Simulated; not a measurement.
# WO2 monolayer (2H): energy less the reference against strain, fitted and tested on a withheld row

System: WO2 monolayer (2H), 1 W and 2 O in the cell. From the study “WO2 monolayer (2H): modes against biaxial strain in the plane of the sheet”.

Method: DFT LDA, scalar-relativistic, plane waves, PAW; PAW set soft_1. Settings shared by all rows: cutoff 420 eV, 12×12×1 k-mesh. Spin-orbit coupling is left out, which can matter for the heavy elements here. The starting cell was built on a prototype and not taken from a measurement. The PAW files were made for PBE; the program adapts parts of them to the functional of the run, but their partial waves stay those of PBE, an approximation that was not tested in this session. Only the zone centre was solved, so an instability at another wavevector cannot show here.

Energies are extrapolated to zero smearing, and E0 is that at rest; the cell is clamped and the atoms are relaxed.

Results; the value marked ? is withheld:

| strain (%) | energy less the reference (meV/atom) |
| --- | --- |
| -3 | 51.5 |
| -2 | ? |
| -1 | 5.5 |
| 0 | 0.0 |
| 1 | 5.2 |
| 2 | 20.5 |
| 3 | 45.2 |
| 4 | 78.4 |
| 5 | 119.9 |

Fit the rows given and predict the energy less the reference at strain = -2 %.

**Law.** Counted from rest, the energy starts with the square of the strain, and a cubic term holds the first anharmonic part. In symbols, E = c2 x² + c3 x³, x in %, with energy less the reference in meV/atom.

**Fit.** Least squares on 7 rows gives c2 = 5.3706 and c3 = -0.11558.

| strain (%) | computed | fit | computed − fit |
| --- | --- | --- | --- |
| -3 | 51.5 | 51.46 | 0.04 |
| -1 | 5.5 | 5.49 | 0.01 |
| 1 | 5.2 | 5.26 | -0.06 |
| 2 | 20.5 | 20.56 | -0.06 |
| 3 | 45.2 | 45.21 | -0.01 |
| 4 | 78.4 | 78.53 | -0.13 |
| 5 | 119.9 | 119.82 | 0.08 |

The cubic term is negative, so stretching costs less than compression of the same size.

**Prediction.** At strain = -2 % the law predicts 22.41 meV/atom. The computed value is 22.4 meV/atom, within one unit of its last digit of the prediction. The row lies between fitted rows, so this is an interpolation. The miss is of the size of the rounding of the printed values.

Wall times in the study that this comes from, which may hold more runs than are used here (LDA, WO2, 3 atoms, k-mesh 12×12×1, cutoff 420 eV), all on 4 threads of Arm Neoverse V2, shared host:

| run | runs | wall time |
| --- | --- | --- |
| cell relaxation | 2 | 7.7 to 13 s each |
| DFPT phonons | 9 | 22 to 24 s each |
| relaxation of atoms | 8 | 5.4 to 7.1 s each |

[Hosts, paths, dates, database ids (printed as entryN), source tags and the programs' standing remarks are cut or masked in the printed files.]
